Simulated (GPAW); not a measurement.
Records of electronic-structure calculations.

```cif
data_crso
_symmetry_space_group_name_H-M 'P 1'
_symmetry_Int_Tables_number 1
_cell_length_a 2.8215
_cell_length_b 2.8215
_cell_length_c 20.6515
_cell_angle_alpha 90.000
_cell_angle_beta 90.000
_cell_angle_gamma 120.000
_cell_volume 142.38
loop_
_atom_site_label
_atom_site_type_symbol
_atom_site_fract_x
_atom_site_fract_y
_atom_site_fract_z
_atom_site_occupancy
S1 S 0.33333 0.66666 0.43580 1
Cr2 Cr 0.00000 0.00000 0.51171 1
O3 O 0.33333 0.66666 0.56420 1
_calc_subject '2H-CrOS monolayer in an electric field'
_calc_method 'GPAW, PAW setups; slab in vacuum (and 2 further levels or steps)'
_calc_program 'GPAW 26.7.0'
_calc_settings_of_one_run 'mode pw, cutoff 500 eV, PBE, k mesh (12, 12), fermi-dirac smearing, smearing width 0.05 eV, nbands 160, dipole on, probe 6.8 Å, vac 9 Å'
_calc_cost '10 runs, 5.6 min in all on 1 thread of AMD EPYC 9B45 (Zen 5), shared host (the runs of this entry)'
_calc_notes 'This run has no spin polarisation, although Cr can carry a moment. The relaxation of atoms and cell ran in a fully periodic cell without the dipole layer, so the atoms of this polar layer felt a small spurious field. The runs had no spin polarisation, so a magnetic state, which thin layers of d-metal atoms can have, wasn’t tested. The layer’s cell and atoms come from the relaxation; spin-orbit coupling and temperature are left out.'
_calc_work_function_upper_and_lower_face '7.073 and 4.529 eV'
_calc_dipole_along_the_normal '-0.0971 e Å'
_calc_induced_dipole_per_field '0.162 e Å per V/Å'
_calc_out_of_plane_polarisability_per_area_alpha_eps_0_a '4.26 Å'
```

[Logs are printed without paths, hosts, clocks, repeated set-up lines and the standing remarks that a program may print on its own settings, such as how far it seeks lower states.]

[Hosts, paths, dates, database ids (printed as entryN), source tags and the programs' standing remarks are cut or masked in the printed files.]
